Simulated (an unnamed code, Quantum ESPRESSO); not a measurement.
# In2Te2, 1 layer: the dipole at a withheld member of a series

How the rows were computed: Quantum ESPRESSO 7.5, PBE, GBRV ultrasoft. Cell and atoms are relaxed without a field with a D3(BJ) correction and then held. Sawtooth field with dipole correction, 17 Å of vacuum in the starting cell, Fermi-Dirac smearing of 0.002 Ry; bands along a path at each field. The series steps the field along the normal.

| field along the normal | dipole (e Å) |
| --- | --- |
| 0 V/Å | 0.000 |
| 0.05 V/Å | 0.035 |
| 0.1 V/Å | 0.071 |
| 0.2 V/Å | 0.141 |
| 0.3 V/Å | 0.212 |

One more run was made and is withheld. What is the dipole at 0.4 V/Å?

By hand: The rows at 0.2 V/Å and 0.3 V/Å give a slope of (0.212 − (0.141))/(0.3 − (0.2)) = 0.71, so a straight line gives 0.283 e Å. A parabola through these and the row at 0.1 V/Å gives 0.284 e Å.

What the calculation gave: 0.282 e Å. The line misses by +0.001 and the parabola by +0.002 e Å. Both misses are under 5 % of the step from the nearer row.

Caveats: Ions are held; semilocal gaps are too small; in strong fields empty levels can belong to the vacuum; one stacking. Members without a usable value, or on the other side of zero field or charge, are not listed.

Wall times in the study that this comes from, which may hold more runs than are used here (PBE, InTe, 4 atoms), all on 4 MPI ranks of AMD EPYC 9B45 (Zen 5), shared host:

| program | run | k-mesh | cutoff | runs | wall time |
| --- | --- | --- | --- | --- | --- |
| Quantum ESPRESSO's pw.x | SCF | 6×6×1 | 40 Ry | 11 | 15 to 29 s each |
| Quantum ESPRESSO's pp.x | post-processing | – | – | 11 | 1.4 to 1.5 s each |
| Quantum ESPRESSO's pw.x | bands at fixed density | – | 40 Ry | 11 | 14 to 17 s each |

Each time is that of one step. Some steps read the files of earlier runs, which need not all be listed here.
